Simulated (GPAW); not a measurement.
# Near-edge structure at the O K edge of MgV2O6 (C2/m), part 2 of 3

Aim: the dependence of the O K near-edge features of MgV2O6 (C2/m) on volume.

GPAW 26.7.0; X-ray absorption from dipole matrix elements to empty bands, plane-wave PAW LDA.

So far. Step 2 (The field without a hole): The mesh shows a gap of 2.59 eV, so the hole is first treated in a charged cell, without the excited electron.

## Step 4: Spectrum with FCH, O atom 4

The holes are 5.0 Å apart. In GPAW the data set carries the hole's charge, so charge=0 means a charged cell and charge=-1 a neutral one. The excited electron is left out and a uniform background balances the charge. After the field has converged, empty bands are computed with the density fixed and the dipole matrix elements are summed.

The absorber has 1 V at 1.67 Å (terminal, site symmetry m).

Contents of xas.py:

```python
import numpy as np
from ase import Atoms
from ase.parallel import parprint, paropen
from gpaw import GPAW, PW, FermiDirac, Mixer, MixerDif, setup_paths
from gpaw.test import gen
setup_paths.insert(0, '.')
gen('O', name='fch1s', xcname='LDA', corehole=(1, 0, 1), write_xml=True)
from gpaw.mpi import world
world.barrier()

atoms = Atoms('V4Mg2O12',
    cell=[[4.6395, -1.751, 0],
     [2.14309574, 1.751, 6.25094607],
     [0, -7.004, 0]],
    scaled_positions=[[0.73332, 0.6564, 0.23077],
     [0.73332, 0.6564, 0.73077],
     [0.26668, 0.3436, 0.76923],
     [0.26668, 0.3436, 0.26923],
     [0, 0, 0],
     [0, 0, 0.5],
     [0.8099, 0.8867, 0.2692],
     [0.8099, 0.8867, 0.7692],
     [0.1901, 0.1133, 0.7308],
     [0.1901, 0.1133, 0.2308],
     [0.1792, 0.4348, 0.0639],
     [0.1792, 0.4348, 0.5639],
     [0.8208, 0.5652, 0.9361],
     [0.8208, 0.5652, 0.4361],
     [0.355, 0.7236, 0.34215],
     [0.355, 0.7236, 0.84215],
     [0.645, 0.2764, 0.65785],
     [0.645, 0.2764, 0.15785]],
    magmoms=[2.0, 2.0, 2.0, 2.0, 0.0, 0.0, 0.0, 0.0, 0.0, 0.0, 0.0, 0.0, 0.0, 0.0, 0.0, 0.0, 0.0, 0.0],
    pbc=True)
atoms.calc = calc = GPAW(legacy_gpaw=True, mode=PW(500, force_complex_dtype=True), xc='LDA', setups={6: 'fch1s'},
    kpts={'size': (3, 2, 2), 'gamma': True}, occupations=FermiDirac(0.02),
    charge=0, mixer=MixerDif(0.05, 8, 50), maxiter=150,
    convergence={'density': 0.0001, 'eigenstates': 1e-6}, txt='scf.txt')
energy = atoms.get_potential_energy() + calc.get_reference_energy()
ef = calc.get_fermi_level()
out = dict(energy=energy, fermi=ef, forces=atoms.get_forces().tolist(), magmoms=atoms.get_magnetic_moments().tolist())
parprint(f'all-electron energy {energy:.4f} eV, Fermi level {ef:.4f} eV')
ev = np.array([[calc.get_eigenvalues(k, s) for k in range(len(calc.get_ibz_k_points()))] for s in range(calc.get_number_of_spins())])
out['homo'], out['lumo'], out['counts'] = ev[ev < ef].max(), ev[ev > ef].min(), sorted(set((ev < ef).sum((0, 2)).tolist()))
out['filled'] = (ev[:, 0] < ef).sum(1).tolist()

from ase.units import Ha
from gpaw.xas import dipole_matrix_elements
nb = int(calc.get_number_of_electrons() / 2) + 144
top, nb = nb, nb + 8 + nb // 12
nscf = calc.fixed_density(kpts={'size': (4, 3, 3), 'gamma': True}, nbands=nb,
    convergence={'bands': top, 'eigenstates': 5e-3}, maxiter=60, txt='nscf.txt')
cell = atoms.cell.array
ops = [cell.T @ U.T @ np.linalg.inv(cell.T) for U in nscf.wfs.kd.symmetry.op_scc]
filled = [72, 72]  # bands filled in the ground state, by spin
E = np.arange(-6, 34, 0.1)
fwhm = np.interp(E, [4, 25], [0.9, 3.5])
Y, X, zero, highest = 0, 0, 1e9, 1e9
for spin in range(nscf.get_number_of_spins()):
    wfs = nscf.wfs
    mine = wfs.bd.get_slice()  # this rank's bands
    A = dipole_matrix_elements(wfs.setups[6])
    eps = np.zeros((wfs.kd.nibzkpts, nb))
    d = np.zeros((3, A.shape[1], wfs.kd.nibzkpts, nb), complex)
    for kpt in wfs.kpt_u:
        if kpt.s == spin and 6 in kpt.P_ani:
            eps[kpt.k, mine] = kpt.eps_n * Ha
            d[:, :, kpt.k, mine] = (kpt.weight * wfs.nspins / 2) ** 0.5 * np.inner(A, kpt.P_ani[6])
    world.sum(eps)
    world.sum(d)
    T = np.einsum('amkn,bmkn->abkn', d, d.conj()).real
    T = sum(np.einsum('ai,ijkn,bj->abkn', R, T, R) for R in ops) / len(ops)
    empty = np.ones_like(eps, bool) & (np.arange(nb) >= filled[spin])
    zero, highest = min(zero, eps[empty].min()), min(highest, eps[:, top - 1].min())
    lines = [(eps, T, empty)] if spin == 0 else lines + [(eps, T, empty)]
for eps, T, empty in lines:
    f = np.einsum('aakn->akn', T).reshape(3, -1)
    x = eps.ravel() - zero
    w = np.interp(x, E, fwhm) / 2.35482
    g = np.exp(-0.5 * ((E[:, None] - x) / w) ** 2) / (w * (2 * np.pi) ** 0.5)
    Y = Y + (f * empty.ravel()) @ g.T
    X = X + (f * ~empty.ravel()) @ g.T
out.update(E=E.round(2).tolist(), xas=Y.tolist(), xes=X.tolist(), zero=zero, valid=highest - zero, nk=len(eps), nb=nb)
for i in range(0, len(E), 10):
    parprint(f'{E[i]:7.2f}', *(f'{v:10.3e}' for v in Y[:, i]))
import json
with paropen('out.json', 'w') as f:
    json.dump(out, f)
```

Command:

```sh
$ OMP_NUM_THREADS=1 mpirun -n 4 gpaw python xas.py
```

Numbers of over 12 decimals in the logs are rounded to 6 here.

Output:

```text
Input parameters:
  convergence: {density: 0.0001,
                eigenstates: 1e-06}
  kpts: {gamma: True,
         size: (3, 2, 2)}
  maxiter: 150
  mixer: {backend: pulay,
          beta: 0.05,
          method: difference,
          nmaxold: 8,
          weight: 50}
  mode: {ecut: 500.0,
         force_complex_dtype: True,
         name: pw}
  occupations: {fixmagmom: False,
                name: fermi-dirac,
                width: 0.02}
  setups: {6: fch1s}

Initialize ...

[... PAW data sets ...]

Reference energy: -137709.097466  # eV

Spin-polarized calculation.
Initial magnetic moment: 8.000000

[... convergence settings ...]
Symmetries present (total): 1
  [... symmetry matrices ...]

12 k-points: 3 x 2 x 2 Monkhorst-Pack grid + [0.000000,1/4,1/4]
8 k-points in the irreducible part of the Brillouin zone
       k-points in crystal coordinates                weights
   0:     0.00000000    0.00000000    0.00000000          1/12
   1:     0.00000000    0.00000000    0.50000000          1/12
   2:     0.00000000    0.50000000    0.00000000          1/12
   3:     0.00000000    0.50000000    0.50000000          1/12
   4:     0.33333333    0.00000000    0.00000000          2/12
   5:     0.33333333    0.00000000    0.50000000          2/12
   6:     0.33333333    0.50000000    0.00000000          2/12
   7:     0.33333333    0.50000000    0.50000000          2/12

Wave functions: Plane wave expansion
  Cutoff energy: 500.000 eV
  Number of coefficients (min, max): 5132, 5179
  Pulay-stress correction: 0.000000 eV/Ang^3 (de/decut=0.000000)
  Using FFTW library
  Wavefunction extrapolation:
    Improved wavefunction reuse through dual PAW basis

Occupation numbers: Fermi-Dirac:
  width: 0.0200  # eV

Eigensolver
   Davidson(niter=2)

Densities:
  Coarse grid: 27*36*40 grid
  Fine grid: 54*72*80 grid
  Total Charge: 1.000000

Density mixing:
  Method: difference
  Backend: pulay
  Linear mixing parameter: 0.05
  old densities: 8
  Width of damping distribution: 1.1
  Damping of long wavelength oscillations: 50

[... Hamiltonian set-up ...]
Number of atoms: 18
Number of atomic orbitals: 116
Number of bands in calculation: 96
Number of valence electrons: 144
Bands to converge: occupied

... initialized

Initializing position-dependent things.

Density initialized from atomic densities
Creating initial wave functions:
  96 bands from LCAO basis set

                         O
                   O
                O     OV
                O
               V    V O
              O    O
            MV      O
                 O
         MgO

Atomic positions and initial magnetic moments

Positions:
   0 V      4.808966   -1.751000    4.103121    ( 0.0000,  0.0000,  2.0000)
   1 V      4.808966   -5.253000    4.103121    ( 0.0000,  0.0000,  2.0000)
   2 V      1.973630   -5.253000    2.147825    ( 0.0000,  0.0000,  2.0000)
   3 V      1.973630   -1.751000    2.147825    ( 0.0000,  0.0000,  2.0000)
   4 Mg     0.000000    0.000000    0.000000    ( 0.0000,  0.0000,  0.0000)
   5 Mg     0.000000   -3.502000    0.000000    ( 0.0000,  0.0000,  0.0000)
   6 O      5.657814   -1.751000    5.542714    ( 0.0000,  0.0000,  0.0000)
[...]
15 O      3.197767   -5.253000    4.523185    ( 0.0000,  0.0000,  0.0000)
  16 O      3.584829   -5.253000    1.727761    ( 0.0000,  0.0000,  0.0000)
  17 O      3.584829   -1.751000    1.727761    ( 0.0000,  0.0000,  0.0000)

Unit cell:
           periodic     x           y           z      points  spacing
  1. axis:    yes    4.639500   -1.751000    0.000000    27     0.1625
  2. axis:    yes    2.143096    1.751000    6.250946    36     0.1736
  3. axis:    yes    0.000000   -7.004000    0.000000    40     0.1530

  Lengths:   4.958927   6.836168   7.004000
  Angles:  104.841008  69.322924  78.295874

Effective grid spacing dv^(1/3) = 0.1735

[...]
Converged after 22 iterations.

Dipole moment: (0.340631, 0.404743, 0.349229) |e|*Ang

Total magnetic moment: (0.000000, 0.000000, -0.000000)
Local magnetic moments:
   0 V  ( 0.000000,  0.000000,  0.043916)
   1 V  ( 0.000000,  0.000000,  0.000263)
   2 V  ( 0.000000,  0.000000,  0.000188)
   3 V  ( 0.000000,  0.000000,  0.000924)
   4 Mg ( 0.000000,  0.000000,  0.002193)
   5 Mg ( 0.000000,  0.000000,  0.002442)
   6 O  ( 0.000000,  0.000000, -0.165806)
   7 O  ( 0.000000,  0.000000,  0.000256)
   8 O  ( 0.000000,  0.000000,  0.000398)
   9 O  ( 0.000000,  0.000000,  0.001152)
  10 O  ( 0.000000,  0.000000,  0.000902)
  11 O  ( 0.000000,  0.000000,  0.000294)
  12 O  ( 0.000000,  0.000000,  0.003676)
  13 O  ( 0.000000,  0.000000,  0.003581)
  14 O  ( 0.000000,  0.000000,  0.005378)
  15 O  ( 0.000000,  0.000000,  0.000996)
  16 O  ( 0.000000,  0.000000,  0.000487)
  17 O  ( 0.000000,  0.000000,  0.001494)

Energy contributions relative to reference atoms: (reference = -137709.097466)

Kinetic:        +42.141856
Potential:      -87.651872
External:        +0.000000
XC:            -137.419224
Entropy (-ST):   -0.000000
Local:           -0.428328
SIC:             +0.000000
--------------------------
Free energy:   -183.357567
Extrapolated:  -183.357567

Spin contamination: 0.452479 electrons
Showing only first 2 kpts
                      Up                     Down
 Kpt  Band  Eigenvalues  Occupancy  Eigenvalues  Occupancy
  0    70      2.17110    1.00000      2.17199    1.00000
  0    71      2.61208    1.00000      2.61298    1.00000
  0    72      4.49334    0.00000      4.45235    0.00000
  0    73      4.78182    0.00000      4.73593    0.00000

  1    70      2.30802    1.00000      2.31158    1.00000
  1    71      2.43563    1.00000      2.43768    1.00000
  1    72      4.49772    0.00000      4.44377    0.00000
  1    73      4.80847    0.00000      4.75435    0.00000

Fermi level: 3.13641

Gap: 1.800 eV
Transition (v -> c):
  (s=1, k=0, n=71, [0.00, 0.00, 0.00]) -> (s=1, k=7, n=72, [0.33, 0.50, 0.50])
Direct/indirect transitions are different
Direct gap: 1.839 eV
Transition at: (s=1, k=0, n=71, [0.00, 0.00, 0.00])

Forces in eV/Ang:
  0 V    -3.70522    0.04390   -5.07869
  1 V    -0.46743   -0.01518    0.99835
  2 V     0.50616    0.26495   -1.03191
  3 V     0.23719   -0.27224   -1.00845
  4 Mg    0.56975    0.73151    0.40828
  5 Mg    0.21286   -0.73360    0.78412
  6 O     1.76861   -0.02295    2.99112
[...]
15 O     0.70118   -0.14187   -0.26512
 16 O    -0.73715    0.08014    0.16172
 17 O    -0.64754   -0.07761    0.37758
Scalar-relativistic atomic LDA calculation for O (Oxygen, Z=8)
Core hole in 1s state (1s occupation: 1.0)
300 radial gridpoints.
|------------------------------------------------|
|------------------------------------------------|
[... the atom generator's iteration count ...]

Energy contributions:
-------------------------
Kinetic:      +54.046737
XC:            -5.876031
Potential:   -102.458324
-------------------------
Total:        -54.287618

state      eigenvalue         ekin         rmax
-----------------------------------------------
1s^1.0 :   -21.731873    30.611423        0.127
2s^2.0 :    -1.594915     4.066245        0.801
2p^4.0 :    -1.067100     3.825706        0.682
-----------------------------------------------
(units: Bohr and Hartree)

Generating PAW setup
Kinetic energy of the core from tauc = 30.636371
Cutoffs:
rc(s)=1.300
rc(p)=1.130
rc(d)=1.170
rc(vbar)=1.300
rc(comp)=1.260
rc(nct)=1.300

Kinetic energy of the core states: 30.611423
Charge: 1.0
Core electrons: 1.0
Valence electrons: 6.0
Pseudo-core charge: 0.000198
Shape function alpha=6.299
Pseudo-electron charge 5.280306
state    eigenvalue         norm
--------------------------------
2s(2) :    -1.594915     1.065643
*s    :    -0.594915
2p(4) :    -1.067100     0.787205
*p    :    -0.067100
*d    :     0.000000
--------------------------------

Diagonalizing with gridspacing h=0.050

state   all-electron     PAW
-------------------------------
2s:      -1.594915    -1.596334
2p:      -1.067100    -1.073375
*d:                   -0.060686
*f:                   -0.013559
-------------------------------
all-electron energy -137892.4550 eV, Fermi level 3.1364 eV
  -6.00  2.571e-60  2.843e-58  2.139e-61
  -5.00  6.901e-44  7.670e-42  5.851e-45
  -4.00  2.029e-30  2.260e-28  1.761e-31
  -3.00  6.791e-20  7.302e-18  6.364e-21
  -2.00  3.426e-12  2.597e-10  4.588e-13
  -1.00  5.450e-07  1.021e-05  1.137e-07
  -0.00  2.104e-04  4.532e-04  5.605e-05
[...]
31.00  1.077e-04  6.078e-05  9.511e-05
  32.00  1.131e-04  6.385e-05  1.010e-04
  33.00  1.158e-04  7.347e-05  1.095e-04
```

Elapsed: 6.9 min, on 4 MPI ranks of Arm Neoverse V1, shared host; peak memory 0.85 GiB; 28 min of CPU time.

The O K spectrum, O atom 4, full core hole (charged cell) (energy from the lowest empty level; intensity scaled to a mean of 1 over the first 20 eV; polarised curves are means over the symmetry-equivalent atoms):

```tsv
E (eV)	isotropic	ε ∥ x	ε ∥ y	ε ∥ z
-2.0	0.00	0.00	0.00	0.00
-1.5	0.00	0.00	0.00	0.00
-1.0	0.03	0.00	0.09	0.00
-0.5	0.53	0.20	1.34	0.05
0.0	2.03	1.78	3.83	0.47
0.5	2.10	3.04	2.12	1.13
1.0	1.06	1.29	0.40	1.50
1.5	1.21	0.97	0.28	2.36
2.0	1.85	1.51	0.32	3.74
2.5	1.46	1.17	0.20	3.00
3.0	0.54	0.70	0.12	0.80
3.5	0.41	0.69	0.20	0.33
4.0	0.30	0.47	0.19	0.24
4.5	0.13	0.15	0.14	0.10
5.0	0.11	0.08	0.16	0.09
5.5	0.17	0.12	0.28	0.13
6.0	0.33	0.20	0.62	0.16
6.5	0.66	0.34	1.42	0.23
7.0	1.11	0.56	2.39	0.37
7.5	1.45	0.74	3.06	0.54
8.0	1.58	0.87	3.11	0.76
8.5	1.51	0.99	2.47	1.08
9.0	1.42	1.14	1.74	1.38
9.5	1.39	1.37	1.28	1.50
10.0	1.41	1.72	1.01	1.51
10.5	1.50	2.05	0.86	1.60
11.0	1.58	2.19	0.76	1.78
11.5	1.55	2.04	0.73	1.88
12.0	1.43	1.70	0.76	1.83
12.5	1.31	1.35	0.83	1.73
13.0	1.20	1.11	0.89	1.62
13.5	1.11	0.95	0.89	1.49
14.0	1.01	0.85	0.83	1.34
14.5	0.91	0.80	0.78	1.16
15.0	0.84	0.80	0.77	0.94
15.5	0.79	0.83	0.79	0.74
16.0	0.76	0.86	0.81	0.60
16.5	0.74	0.87	0.80	0.53
17.0	0.69	0.84	0.73	0.51
17.5	0.64	0.77	0.63	0.51
18.0	0.58	0.68	0.54	0.51
18.5	0.55	0.62	0.52	0.52
19.0	0.57	0.59	0.60	0.53
19.5	0.64	0.62	0.75	0.55
20.0	0.73	0.67	0.96	0.57
20.5	0.84	0.74	1.18	0.59
21.0	0.92	0.80	1.35	0.62
21.5	0.96	0.83	1.42	0.64
22.0	0.96	0.84	1.37	0.66
22.5	0.91	0.82	1.23	0.67
23.0	0.83	0.79	1.04	0.68
23.5	0.76	0.74	0.87	0.67
24.0	0.70	0.69	0.75	0.66
24.5	0.66	0.64	0.68	0.64
25.0	0.63	0.60	0.68	0.63
25.5	0.63	0.57	0.70	0.61
26.0	0.63	0.55	0.74	0.61
26.5	0.65	0.55	0.77	0.62
27.0	0.66	0.57	0.78	0.64
27.5	0.68	0.60	0.76	0.67
28.0	0.69	0.64	0.73	0.70
28.5	0.69	0.68	0.68	0.72
29.0	0.70	0.73	0.63	0.74
29.5	0.71	0.78	0.59	0.76
30.0	0.72	0.83	0.55	0.77
30.5	0.73	0.87	0.52	0.79
31.0	0.74	0.91	0.51	0.80
31.5	0.76	0.94	0.52	0.82
32.0	0.78	0.96	0.54	0.85
```

Main maxima below 24 eV (height): 0.3 eV (2.38), 2.1 eV (1.90), 8.0 eV (1.58), 11.1 eV (1.58) and 21.7 eV (0.97). A K edge sees empty p states; the first features are O p mixed into the empty d states of the V neighbours, and the broad ones above probably into the cations' higher empty bands.

The hole costs E(hole) − E(ground) = 520.36 eV, and the lowest empty level of the hole cell on the spectrum's mesh lies at 4.40 eV, which puts the zero at 524.75 eV. The functional and the charged cell's background leave an error in such absolute values: in the free atom LDA prices this hole 4.1 eV below PBE (computed apart), and PBE is itself good to a few eV.

## Step 5: Supercell without a hole, the energy reference

The cell changes for the next run, so it gets a reference energy of its own.

The cell differs from the one that the last finished run ended in (a 4.959 → 4.858 Å, b 6.836 → 6.697 Å, c 7.004 → 6.861 Å).

Contents of scf.py:

```python
import numpy as np
from ase import Atoms
from ase.parallel import parprint, paropen
from gpaw import GPAW, PW, FermiDirac, Mixer, MixerDif, setup_paths
from gpaw.test import gen
setup_paths.insert(0, '.')
gen('O', name='nch1s', xcname='LDA', corehole=(1, 0, 0), write_xml=True)
from gpaw.mpi import world
world.barrier()

atoms = Atoms('V4Mg2O12',
    cell=[[4.54478975, -1.71525528, 0],
     [2.09934682, 1.71525528, 6.12333994],
     [0, -6.86102111, 0]],
    scaled_positions=[[0.73332, 0.6564, 0.23077],
     [0.73332, 0.6564, 0.73077],
     [0.26668, 0.3436, 0.76923],
     [0.26668, 0.3436, 0.26923],
     [0, 0, 0],
     [0, 0, 0.5],
     [0.8099, 0.8867, 0.2692],
     [0.8099, 0.8867, 0.7692],
     [0.1901, 0.1133, 0.7308],
     [0.1901, 0.1133, 0.2308],
     [0.1792, 0.4348, 0.0639],
     [0.1792, 0.4348, 0.5639],
     [0.8208, 0.5652, 0.9361],
     [0.8208, 0.5652, 0.4361],
     [0.355, 0.7236, 0.34215],
     [0.355, 0.7236, 0.84215],
     [0.645, 0.2764, 0.65785],
     [0.645, 0.2764, 0.15785]],
    magmoms=[2.0, 2.0, 2.0, 2.0, 0.0, 0.0, 0.0, 0.0, 0.0, 0.0, 0.0, 0.0, 0.0, 0.0, 0.0, 0.0, 0.0, 0.0],
    pbc=True)
atoms.calc = calc = GPAW(legacy_gpaw=True, mode=PW(500, force_complex_dtype=True), xc='LDA', setups={6: 'nch1s'},
    kpts={'size': (3, 2, 2), 'gamma': True}, occupations=FermiDirac(0.02),
    charge=0, mixer=MixerDif(0.05, 8, 50), maxiter=150,
    convergence={'density': 0.0001, 'eigenstates': 1e-6}, txt='scf.txt')
energy = atoms.get_potential_energy() + calc.get_reference_energy()
ef = calc.get_fermi_level()
out = dict(energy=energy, fermi=ef, forces=atoms.get_forces().tolist(), magmoms=atoms.get_magnetic_moments().tolist())
parprint(f'all-electron energy {energy:.4f} eV, Fermi level {ef:.4f} eV')
ev = np.array([[calc.get_eigenvalues(k, s) for k in range(len(calc.get_ibz_k_points()))] for s in range(calc.get_number_of_spins())])
out['homo'], out['lumo'], out['counts'] = ev[ev < ef].max(), ev[ev > ef].min(), sorted(set((ev < ef).sum((0, 2)).tolist()))
out['filled'] = (ev[:, 0] < ef).sum(1).tolist()
import json
with paropen('out.json', 'w') as f:
    json.dump(out, f)
```

Command:

```sh
$ OMP_NUM_THREADS=1 mpirun -n 4 gpaw python scf.py
```

Output:

```text
Input parameters:
  convergence: {density: 0.0001,
                eigenstates: 1e-06}
  kpts: {gamma: True,
         size: (3, 2, 2)}
  maxiter: 150
  mixer: {backend: pulay,
          beta: 0.05,
          method: difference,
          nmaxold: 8,
          weight: 50}
  mode: {ecut: 500.0,
         force_complex_dtype: True,
         name: pw}
  occupations: {fixmagmom: False,
                name: fermi-dirac,
[...]
2s(2) :    -0.872866     1.079797
*s    :     0.127134
2p(4) :    -0.337925     0.876472
*p    :     0.662075
*d    :     0.000000
--------------------------------

Diagonalizing with gridspacing h=0.050

state   all-electron     PAW
-------------------------------
2s:      -0.872866    -0.873954
2p:      -0.337925    -0.341740
*d:                    0.050276
*f:                    0.077289
-------------------------------
all-electron energy -138413.0742 eV, Fermi level 4.2136 eV
[key lines of the parts left out:]
Converged after 22 iterations.
Dipole moment: (0.000000, 0.000000, 0.000000) |e|*Ang
Free energy:   -153.310017
Fermi level: 4.21355
```

Elapsed: 1.7 min, on 4 MPI ranks; peak memory 0.46 GiB; 7 min of CPU time.

Reference energy: -138413.074 eV with the cores included.

(Continued in part 3 of 3.)

[Banner, clock and machine lines of the logs are left out without a mark of their own.]

[Logs are printed without paths, hosts, clocks, repeated set-up lines and the standing remarks that a program may print on its own settings, such as how far it seeks lower states.]

[Hosts, paths, dates, database ids (printed as entryN), source tags and the programs' standing remarks are cut or masked in the printed files.]

[Lists of maxima count a maximum above −3 eV only where it reaches 4 % of the highest in the window and stands out from its surroundings by 2 % of it (1.5 % where it reaches 55 %); shoulders and weaker maxima are passed over, and of the rest the first, up to two pre-edge ones and the few strongest are named.]
